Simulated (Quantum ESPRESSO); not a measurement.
## EuO: energy over the lowest, ferro + against volume, fitted and tested on a withheld row

System: EuO, 1 Eu and 1 O in the cell, space group Fm-3m. From the study “How volume moves the moments of EuO”.

Method: PBE with U = 6 eV on Eu f; plane waves with SSSP 1.3 efficiency PBE potentials (Quantum ESPRESSO 7.5). Settings shared by all rows: cutoff 748.31 eV, fermi-dirac occupations, smearing width 0.05 eV. Known weakness: open f shell state may not be lowest. Dashes mark runs that did not finish or were not started for lack of time.

Computed values, one withheld:

| volume (factor) | energy over the lowest, ferro + (meV an atom) |
| --- | --- |
| 0.91 | 63.34 |
| 0.94 | ? |
| 0.97 | 10.53 |
| 1 | 0.79 |
| 1.03 | 0.00 |
| 1.06 | 6.72 |
| 1.09 | 19.83 |

**Question.** Choose a law, fit it, and give the withheld energy over the lowest, ferro + (volume = 0.94 factor).

**Law.** Energy against volume follows the Birch–Murnaghan form, which is a polynomial in the Eulerian strain: third order, a cubic in t = (V/1)^(−2/3) − 1. In symbols, E = c0 + c1 t + c2 t² + c3 t³, with energy over the lowest, ferro + in meV an atom.

**Fit.** Least squares on 6 rows gives c0 = 0.80951, c1 = 250.909, c2 = 10775.3 and c3 = 3200.49.

| volume (factor) | t | computed | fit | computed − fit |
| --- | --- | --- | --- | --- |
| 0.91 | 0.064892 | 63.34 | 63.341 | -0.001 |
| 0.97 | 0.020514 | 10.53 | 10.519 | 0.011 |
| 1 | 0 | 0.79 | 0.810 | -0.020 |
| 1.03 | -0.019513 | 0.00 | -0.007 | 0.007 |
| 1.06 | -0.038101 | 6.72 | 6.715 | 0.005 |
| 1.09 | -0.055833 | 19.83 | 19.833 | -0.003 |

The slope vanishes at t = -0.0117, so the minimum lies at V = 1 × (1 + t)^(−3/2) = 1.018. That is the minimum of this magnetic state alone.

**Prediction.** At volume = 0.94 factor, t = 0.042113, so the law predicts 30.725 meV an atom. The computed value is 30.78 meV an atom, 0.055 above the prediction. The row lies between fitted rows, so this is an interpolation. The miss is 5.5 times the rms residual of the fit, 0.010.

Measured cost of this study's runs, whether or not they are used above (Quantum ESPRESSO's pw.x, EuO, cutoff 748.3 eV), all on 4 MPI ranks of Arm Neoverse V1, shared host:

| run | level | atoms | k-mesh | runs | wall time |
| --- | --- | --- | --- | --- | --- |
| SCF | PBE+U, spin-polarised | 2 | 8×8×8 | 7 | 26 to 40 s each |
| SCF | PBE+U, spin-polarised | 4 | 8×8×4 | 7 | 1.7 to 2.4 min each |
| SCF | PBE+U | 2 | 8×8×8 | 3 | 37 to 52 s each |
| SCF (not converged) | PBE+U | 2 | 8×8×8 | 4 | 2.6 to 3.4 min each |

[Hosts, paths, dates, database ids (printed as entryN), source tags and the programs' standing remarks are cut or masked in the printed files.]

[Where a cell is said to come from a database of computed structures, the database is the Materials Project.]
